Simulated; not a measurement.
Records of electronic-structure calculations.

```xyz
5
Lattice="-1.831 1.831 7.718 1.831 -1.831 7.718 1.831 1.831 -7.718" Properties=species:S:1:pos:R:3 pbc="T T T" subject="A hypothetical structure for ScNi2Bi2" method="DFT, PBE, plane-wave PAW, files of the set soft_1, scalar-relativistic, ferromagnetic start, cell and ions relaxed at zero pressure; PAW set soft_1" program="unnamed code" settings="cutoff 420 eV, 9×9×9 k-mesh, Fermi-Dirac occupations, smearing width 0.05 eV, collinear spin, PAW set soft 1, starting moments 0 0 1 1 0 μB" cost="1 run, 6 min in all on 4 threads of Arm Neoverse V2, shared host (the runs of this entry)" notes="The program’s warnings: seeded moment not kept. Spin-orbit coupling is left out, which can matter for elements this heavy." space_group_relaxed="I4/mmm" conventional_cell="a = 3.662, b = 3.662, c = 15.436 Å; α = 90.0°, β = 90.0°, γ = 90.0°" volume_per_atom="20.70 Å³ (guess 19.00)" total_moment="0.00 μB in the cell of 5 atoms"
Bi    0.000    0.000    9.615
Bi    0.000    0.000    5.821
Ni    0.000    1.831    3.859
Ni    1.831    0.000    3.859
Sc    0.000    0.000    0.000
```

[Logs are printed without paths, hosts, clocks, repeated set-up lines and the standing remarks that a program may print on its own settings, such as how far it seeks lower states.]

[Hosts, paths, dates, database ids (printed as entryN), source tags and the programs' standing remarks are cut or masked in the printed files.]
